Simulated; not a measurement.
# A thicker film of SrO (110) from two thinner ones

In a field along its normal an insulating film takes a dipole p. Written as a length, p/(ε₀AE), it should grow by 1 − 1/ε for each ångström added.

How it was computed: unnamed code, plane waves with PAW datasets (the program's set soft_2), PBEsol; rocksalt films relaxed at a bulk in-plane lattice constant near the measured one, then held in weak fields of both signs with a dipole correction (A is the cell's area, E the outer field).

```
     run  distance between the outer atoms (Å)  p/(ε₀AE) (Å)
 5 units                                 7.007         7.939
 8 units                                12.439        11.861
12 units                                19.643             ?
```

Q: Estimate the withheld value from the rows shown.

Two rows fix a line: slope = (11.861 − 7.939) / (12.439 − 7.007) = 0.7220, intercept 2.8800. That slope means ε = 1/(1 − 0.7220) = 3.60. At 19.643 it gives 0.7220 × 19.643 + 2.8800 = 17.062 Å, beyond the rows fitted. Rounding of the rows alone allows about ±0.003 Å there; two rows can't show whether the line holds.

The run itself gives 17.206 Å: a miss of +0.144 Å, or 0.8 % of the value. The length is met to within 1 %, though ε is more sensitive than the length: the two thickest films give ε = 3.88.

Caveats: This is the electronic response alone. A unit is one step of the cut along the normal (a plane, a pair of planes or a cell), and the layers relax along it, away from their bulk spacing where the functional's lattice constant differs from the one held.

Wall times in the study that this comes from, which may hold more runs than are used here (PBEsol, SrO, k-mesh 8×6×1, cutoff 420 eV), all on 4 threads of Arm Neoverse V1, shared host:

| run | atoms | runs | wall time |
| --- | --- | --- | --- |
| relaxation of atoms | 10 | 3 | 64 to 84 s each |
| SCF | 10 | 3 | 18 to 23 s each |
| relaxation of atoms | 16 | 1 | 2.7 min |
| SCF | 16 | 3 | 41 to 53 s each |
| relaxation of atoms | 24 | 3 | 4.9 to 7.1 min each |
| SCF and DOS | 24 | 1 | 1.7 min |
| SCF | 24 | 2 | 2 min each |

[Logs are printed without paths, hosts, clocks, repeated set-up lines and the standing remarks that a program may print on its own settings, such as how far it seeks lower states.]
